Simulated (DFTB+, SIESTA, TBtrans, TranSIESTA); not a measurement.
# Transport through benzoquinonedithiolate between two C chains (relaxed at zero bias, lead layers held), part 2 of 5

Aim: how much does the transmission of benzoquinonedithiolate between two C chains (relaxed at zero bias, lead layers held) hang on the level of theory, and what does each level cost? The current runs along the third cell vector; the first and last atoms are layers of the leads.

SIESTA 5.4.2, TranSIESTA 5.4.2, TBtrans 5.4.2, DFTB+ 25.1 with libNEGF and DFTB+ 25.1; PBE, numerical atomic orbitals (DZP), PseudoDojo norm-conserving files converted to PSML; other levels are named step by step (the session's first sound run).

So far. Step 2 (Relaxing the channel): The path lists 16 of the run's 17 geometries; the energy of the last one is missing from the table. From the first geometry to the last the energy changes by -1.62 eV. Step 3 (The electrode): SIESTA lists orbital radii in bohr. The longest on the lead's atoms, 5.44 bohr, is 2.88 Å, so two such orbitals overlap up to 5.75 Å; the nearest atoms of layers two apart are 8.96 Å apart. The projectors of the pseudopotentials let the Hamiltonian reach a little farther than the overlap.

**4. Self-consistent junction, 0 V**

This step: PBE, numerical atomic orbitals (DZP), PseudoDojo norm-conserving files converted to PSML; open system by non-equilibrium Green functions (TranSIESTA 5.4.2).

System of this step: benzoquinonedithiolate between two C chains as built, then relaxed. The cell holds 28 atoms: 22 C, 2 S, 2 H and 2 O. Cell: a = 11.724 Å, b = 9.000 Å, c = 28.250 Å, α = 90.0°, β = 90.0°, γ = 90.0°. Regions: left electrode layer, 6 atoms (6 C); scattering region, 16 atoms (10 C, 2 S, 2 H and 2 O); right electrode layer, 6 atoms (6 C). Vacuum lies along a and b. The structure's axis is c.

The scattering region is made self-consistent with the leads attached; the density comes from a contour in the complex plane, and the charge is free to flow in or out.

Input file DEV.fdf:

```
SystemLabel DEV
NumberOfAtoms 28
NumberOfSpecies 4
%block ChemicalSpeciesLabel
  1 6 C
  2 16 S
  3 1 H
  4 8 O
%endblock ChemicalSpeciesLabel
LatticeConstant 1.0 Ang
%block LatticeVectors
  11.724386 0.000000 0.000000
  0.000000 9.000000 0.000000
  0.000000 0.000000 28.249898
%endblock LatticeVectors
AtomicCoordinatesFormat Ang
%block AtomicCoordinatesAndAtomicSpecies
  5.862193 4.500000 0.640000 1
  5.862193 4.500000 1.920000 1
  5.862193 4.500000 3.200000 1
  5.862193 4.500000 4.480000 1
  5.862193 4.500000 5.760000 1
  5.862193 4.500000 7.040000 1
  5.748912 4.499999 8.396525 1
  5.658521 4.499997 9.683265 1
  4.698009 4.499995 11.080398 2
  7.718759 4.499994 12.343942 3
  5.554449 4.499995 12.672541 1
  6.874952 4.499995 13.064197 1
  3.272815 4.499997 13.392577 4
  4.465449 4.499996 13.740945 1
  7.258948 4.499996 14.508954 1
  8.451563 4.499998 14.857317 4
  4.849437 4.499996 15.185697 1
  6.169935 4.499997 15.577346 1
  4.005629 4.499996 15.905952 3
  7.026382 4.499999 17.169497 2
  6.065857 4.499999 18.566675 1
  5.975476 4.500000 19.853337 1
  5.862193 4.500000 21.209898 1
  5.862193 4.500000 22.489898 1
  5.862193 4.500000 23.769898 1
  5.862193 4.500000 25.049898 1
  5.862193 4.500000 26.329898 1
  5.862193 4.500000 27.609898 1
%endblock AtomicCoordinatesAndAtomicSpecies
XC.Functional GGA
XC.Authors PBE
PAO.BasisSize DZP
PAO.EnergyShift 0.01 Ry
PAO.SplitNorm 0.15
Mesh.Cutoff 300 Ry
ElectronicTemperature 300 K
Spin non-polarized
MaxSCFIterations 200
SCF.MustConverge true
SCF.DM.Tolerance 0.002
SCF.H.Tolerance 0.03 eV
TS.SCF.DM.Tolerance 0.0001
TS.SCF.H.Tolerance 2.205e-04 Ry
SCF.Mixer.Method Pulay
SCF.Mixer.Weight 0.1
SCF.Mixer.History 10
WriteMullikenPop 1
%block kgrid.MonkhorstPack
  1 0 0 0.0
  0 1 0 0.0
  0 0 6 0.0
%endblock kgrid.MonkhorstPack
%block TS.Elecs
  Left
  Right
%endblock TS.Elecs
%block TS.Elec.Left
  HS ELEC.TSHS
  DM-init bulk
  chemical-potential Left
  semi-inf-direction -A3
  electrode-position 1
  bulk true
  Eta 0.0001 eV
  Out-of-core true
  tbt.Out-of-core false
%endblock TS.Elec.Left
%block TS.Elec.Right
  HS ELEC.TSHS
  DM-init bulk
  chemical-potential Right
  semi-inf-direction +A3
  electrode-position end -1
  bulk true
  Eta 0.0001 eV
  Out-of-core true
  tbt.Out-of-core false
%endblock TS.Elec.Right
%block TS.ChemPots
  Left
  Right
%endblock TS.ChemPots
%block TS.ChemPot.Left
  mu V/2
  contour.eq
    begin
      C-Left
      T-Left
    end
%endblock TS.ChemPot.Left
%block TS.Contour.C-Left
  part circle
  from -40.0 eV + V/2 to -10 kT + V/2
  points 25
  method g-legendre
%endblock TS.Contour.C-Left
%block TS.Contour.T-Left
  part tail
  from prev to inf
  points 10
  method g-fermi
%endblock TS.Contour.T-Left
%block TS.ChemPot.Right
  mu -V/2
  contour.eq
    begin
      C-Right
      T-Right
    end
%endblock TS.ChemPot.Right
%block TS.Contour.C-Right
  part circle
  from -40.0 eV - V/2 to -10 kT - V/2
  points 25
  method g-legendre
%endblock TS.Contour.C-Right
%block TS.Contour.T-Right
  part tail
  from prev to inf
  points 10
  method g-fermi
%endblock TS.Contour.T-Right
TS.Elecs.Neglect.Principal true
TS.Contours.Eq.Pole 2.5 eV
%block TS.Contours.nEq
  neq
%endblock TS.Contours.nEq
%block TS.Contour.nEq.neq
  part line
  from -|V|/2 - 5 kT to |V|/2 + 5 kT
  delta 0.02 eV
  method mid-rule
%endblock TS.Contour.nEq.neq
SaveElectrostaticPotential true
DM.UseSaveDM true
SolutionMethod transiesta
TS.Voltage 0 eV
TS.SCF.dQ.Converge false
TS.Contours.nEq.Eta 0.005 eV
```

Launch:

```sh
OMP_NUM_THREADS=1 mpirun -n 2 siesta DEV.fdf > dzp.scf0.out
```

Output:

```text
[set-up: chosen lines alone; mixer, timer, moment and ruler lines and repeats of a warning are left out throughout]
                           *  WELCOME TO SIESTA  *
reinit: Reading from file DEV.fdf
reinit: System Label: DEV
# WARNING: This information might be incomplete!
siesta: System type = chain
initatomlists: Number of atoms, orbitals, and projectors:     28   348   248
redata: Spin configuration                          = none
redata: Mesh Cutoff                                 =   300.0000 Ry
redata: Max. number of SCF Iter                     =      200
Total number of electrons:   114.000000
siesta: k-grid: Number of k-points = 4
ts: Voltage                                         =    0.0000 Volts
ts: Electronic temperature                          =  300.000000 K
ts: Solution method                                 =    BTD
ts:           >> Electrodes <<
ts: >> Left
ts:   Semi-infinite direction for electrode         = negative wrt. E3
ts:   Chemical shift                                =    0.000000 eV
ts:   Electronic temperature                        =  300.000000 K
ts:   Bulk H, S in electrode region                 =    T
ts: >> Right
ts:   Semi-infinite direction for electrode         = positive wrt. E3
ts:   Chemical shift                                =    0.000000 eV
ts:   Electronic temperature                        =  300.000000 K
ts:   Bulk H, S in electrode region                 =    T
ts:            >> Residual contour <<
ts:    Number of poles                              =   16
ts:          >> Equilibrium contour <<
 Left principal cell is perfect!
 Right principal cell is perfect!
Attempting to read DM, EDM from TSDE file... Failed...
Attempting to read DM from file... Failed...
transiesta: Initialization run using siesta
InitMesh: MESH = 128 x 96 x 300 = 3686400
InitMesh: Mesh cutoff (required, used) =   300.000   311.681 Ry
[...]
iscf     Eharris(eV)        E_KS(eV)     FreeEng(eV)     dDmax    Ef(eV) dHmax(eV)
   scf:    1    -5089.620068    -5091.025629    -5091.025712  1.944975 -5.762738 13.118138
   scf:    2    -5105.506443    -5100.570885    -5100.570889  0.145426 -5.943474  4.792792
   scf:    3    -5103.698139    -5102.249852    -5102.249855  0.042723 -5.779871  3.329338
   scf:    4    -5104.616923    -5103.978663    -5103.978664  0.068182 -5.274676  1.467855
   scf:    5    -5104.339004    -5104.214966    -5104.214973  0.028230 -4.939001  0.934620
   scf:    6    -5104.305373    -5104.266992    -5104.267000  0.009242 -4.860717  0.428719
   scf:    7    -5104.299607    -5104.288041    -5104.288047  0.005033 -4.810016  0.120136
   scf:    8    -5104.291646    -5104.290075    -5104.290081  0.001259 -4.800426  0.078008
   scf:    9    -5104.291257    -5104.290828    -5104.290834  0.002097 -4.801869  0.037130
   scf:   10    -5104.291214    -5104.291067    -5104.291073  0.001063 -4.807668  0.025114
SCF Convergence by DM+H criterion
max |DM_out - DM_in|         :     0.0010627971
max |H_out - H_in|      (eV) :     0.0251138017
SCF cycle converged after 10 iterations
[...]
*  WELCOME TO TRANSIESTA  *
[...]
transiesta: Initializing bulk DM in electrodes.
[...]
transiesta: Charge distribution, target =    114.00000
Total charge                  [Q]  :    113.77422
Device                        [D]  :     64.38750
Left                          [E1] :    22.36502
Left                 / device [C1] :     1.51089
Right                         [E2] :    22.36502
Right                / device [C2] :     1.51081
Other                         [O]  :      1.63498
Excess charge                [dQ]  : -2.25779E-01
ts-q:         D        E1        C1        E2        C2         dQ
ts-q:    70.889    22.365    -7.841    22.365    -7.744 -0.123E+02
[...]
iscf     Eharris(eV)        E_KS(eV)     FreeEng(eV)     dDmax    Ef(eV) dHmax(eV)
ts-scf:    1    -4809.123039    -5801.942537    -5801.942537 21.321026 -4.807668 68.589424
ts-q:    74.097    22.365     1.527    22.365     1.527  0.952E+01
ts-scf:    2    -5678.030007    -6273.748794    -6273.748794 20.008835 -4.807668 54.930965
ts-q:    68.675    22.365     1.505    22.365     1.504  0.405E+01
ts-scf:    3    -6364.429278    -6332.077192    -6332.077192  2.262502 -4.807668 29.391938
ts-q:    67.976    22.365     1.494    22.365     1.494  0.333E+01
ts-scf:    4    -6353.026518    -6342.694726    -6342.694726  1.099898 -4.807668 23.805941
ts-q:    67.047    22.365     1.511    22.365     1.512  0.244E+01
ts-scf:    5    -6354.090322    -6349.175161    -6349.175161  1.537088 -4.807668 16.301368
ts-q:    65.516    22.365     1.597    22.365     1.598  0.108E+01
ts-scf:    6    -6335.808693    -6343.658838    -6343.658838  1.658988 -4.807668  7.884597
ts-q:    65.165    22.365     1.617    22.365     1.618  0.765E+00
[... further lines left out ...]
ts-q:    64.342    22.365     1.526    22.365     1.523 -0.244E+00
ts-scf:   21    -6329.959249    -6327.700493    -6327.700493  0.045719 -4.807668  1.151866
ts-q:    64.395    22.365     1.543    22.365     1.540 -0.158E+00
ts-scf:   22    -6330.436190    -6329.069028    -6329.069028  0.032243 -4.807668  0.618165
ts-q:    64.444    22.365     1.555    22.365     1.552 -0.838E-01
ts-scf:   23    -6331.161064    -6330.115446    -6330.115446  0.023547 -4.807668  0.189021
ts-q:    64.457    22.365     1.557    22.365     1.555 -0.653E-01
ts-scf:   24    -6330.675389    -6330.394631    -6330.394631  0.005913 -4.807668  0.071355
ts-q:    64.420    22.365     1.541    22.365     1.542 -0.132E+00
ts-scf:   25    -6328.343075    -6329.379832    -6329.379832  0.027609 -4.807668  0.445395
ts-q:    64.485    22.365     1.564    22.365     1.564 -0.223E-01
ts-scf:   26    -6332.883516    -6331.141903    -6331.141903  0.041485 -4.807668  0.269663
ts-q:    64.467    22.365     1.559    22.365     1.559 -0.510E-01
ts-scf:   27    -6330.248210    -6330.697794    -6330.697794  0.010238 -4.807668  0.090881
ts-q:    64.445    22.365     1.553    22.365     1.553 -0.838E-01
ts-scf:   28    -6329.612708    -6330.158989    -6330.158989  0.013002 -4.807668  0.131602
ts-q:    64.458    22.365     1.557    22.365     1.557 -0.640E-01
ts-scf:   29    -6330.810331    -6330.483915    -6330.483915  0.006913 -4.807668  0.002788
ts-q:    64.459    22.365     1.557    22.365     1.557 -0.618E-01
ts-scf:   30    -6330.546476    -6330.515062    -6330.515062  0.001366 -4.807668  0.013299
ts-q:    64.457    22.365     1.557    22.365     1.557 -0.638E-01
ts-scf:   31    -6330.446170    -6330.480749    -6330.480749  0.001101 -4.807668  0.000965
ts-q:    64.457    22.365     1.557    22.365     1.557 -0.637E-01
ts-scf:   32    -6330.483110    -6330.481924    -6330.481924  0.000085 -4.807668  0.000346
SCF Convergence by DM+H criterion
max |DM_out - DM_in|         :     0.0000853482
max |H_out - H_in|      (eV) :     0.0003459267
     Q(TS) - Q(dev)          :    -0.0637069242
SCF cycle converged after 32 iterations
[...]
siesta: E_KS(eV) =            -5102.8039
[...]
Max    2.020398    constrained
[...]
Max    1.492713    constrained
[...]
transiesta: Charge distribution, target =    114.00000
Total charge                  [Q]  :    113.93629
Device                        [D]  :     64.45747
Left                          [E1] :    22.36502
Left                 / device [C1] :     1.55693
Right                         [E2] :    22.36502
Right                / device [C2] :     1.55687
Other                         [O]  :      1.63498
Excess charge                [dQ]  : -6.37069E-02
[...]
siesta: Final energy (eV):
siesta:  Band Struct. =   -1501.066421
siesta:       Kinetic =    3232.686062
siesta:       Hartree =    8147.547553
siesta:         Edftu =       0.000000
siesta:       Eso     =       0.000000
siesta:    Ext. field =       0.000000
siesta:         Exch. =   -1535.620714
siesta:         Corr. =    -136.029859
siesta:     Bulk bias =       0.000000
siesta:   Exch.-corr. =   -1671.650573
siesta:  Ion-electron =  -19222.973313
siesta:       Ion-ion =    4411.586410
siesta:       Ekinion =       0.000000
siesta: D3 dispersion =       0.000000
siesta:         Total =   -5102.803861
ts:         E-dN  =       0.000000
ts:     Band Stru =    -903.840982
ts:       Kinetic =    1942.325364
ts:      Ion-elec =  -19160.290678
ts:         Total =   -6330.481924
siesta:         Fermi =      -4.807668
siesta: Atomic forces (eV/Ang):
siesta:      1    0.000117    0.000000    0.000373
siesta:      2    0.000525    0.000000    0.014861
siesta:      3    0.001670    0.000000    0.001911
siesta:      4    0.005550    0.000000   -0.075862
siesta:      5    0.138148    0.000001    0.649930
siesta:      6    1.239105    0.000010    2.020237
siesta:      7   -1.492713   -0.000014    0.441034
siesta:      8    0.033507    0.000002    0.321410
siesta:      9   -0.006749    0.000001   -0.184324
siesta:     10    0.034080    0.000002    0.035302
siesta:     11    0.042188    0.000003    0.046453
siesta:     12   -0.055241   -0.000005   -0.002770
siesta:     13   -0.000645    0.000001   -0.003635
siesta:     14    0.015493   -0.000001   -0.024676
siesta:     15   -0.016771    0.000011    0.024068
siesta:     16    0.001822   -0.000003    0.004010
siesta:     17    0.055026    0.000001    0.002699
siesta:     18   -0.041786   -0.000005   -0.045932
siesta:     19   -0.034077    0.000001   -0.035321
siesta:     20    0.006213   -0.000000    0.184647
siesta:     21   -0.032575    0.000001   -0.327205
siesta:     22    1.492145   -0.000002   -0.435279
siesta:     23   -1.238994    0.000000   -2.020398
siesta:     24   -0.138179   -0.000000   -0.650333
siesta:     25   -0.005551    0.000000    0.075928
siesta:     26   -0.001670    0.000000   -0.001896
siesta:     27   -0.000525    0.000000   -0.014860
siesta:     28   -0.000117    0.000000   -0.000375
siesta: ----------------------------------------
siesta:    Tot   -0.000005    0.000004   -0.000003
[...]
WARNING: BASIS_ENTHALPY and BASIS_HARRIS_ENTHALPY files are deprecated. They will be removed in future releases.
[...]
Mulliken Atomic Populations:
Atom #   charge [q] valence [e]  Species
     1    -0.000000    4.000000  C
     2     0.000000    4.000000  C
     3     0.000007    3.999993  C
     4    -0.000321    4.000321  C
     5    -0.019507    4.019507  C
     6     0.058843    3.941157  C
     7    -0.058270    4.058270  C
     8    -0.066568    4.066568  C
     9     0.180598    5.819402  S
    10    -0.209250    1.209250  H
    11     0.072603    3.927397  C
    12     0.200207    3.799793  C
    13     0.007944    5.992056  O
    14    -0.134432    4.134432  C
    15    -0.134448    4.134448  C
    16     0.007963    5.992037  O
    17     0.200204    3.799796  C
    18     0.072609    3.927391  C
    19    -0.209251    1.209251  H
    20     0.180577    5.819423  S
    21    -0.066559    4.066559  C
    22    -0.058296    4.058296  C
    23     0.058884    3.941116  C
    24    -0.019516    4.019516  C
    25    -0.000321    4.000321  C
    26     0.000007    3.999993  C
    27    -0.000000    4.000000  C
    28     0.000000    4.000000  C
--------------------
 Total     0.063707
[...]
dhscf: Vacuum level (max, mean) =    0.351157   -0.154280 eV
[...]
Job completed
Job completed
```

The job ended after 78 s (2 MPI ranks of Intel Xeon Platinum 8375C at 2.90GHz (Ice Lake), shared host; peak memory 0.96 GiB).

Numbers from this step:

* orbitals: 348
* excess charge of the open region: -0.0637 e

The open region is not held to a fixed charge; it ends 0.064 electron under neutrality, which can shift levels.

[end of part 2 of 5]

[Logs are printed without paths, hosts, clocks, repeated set-up lines and the standing remarks that a program may print on its own settings, such as how far it seeks lower states.]

[Hosts, paths, dates, database ids (printed as entryN), source tags and the programs' standing remarks are cut or masked in the printed files.]

[The hand estimate by Mott's formula is printed only where it lies within 25 % of the full integral.]
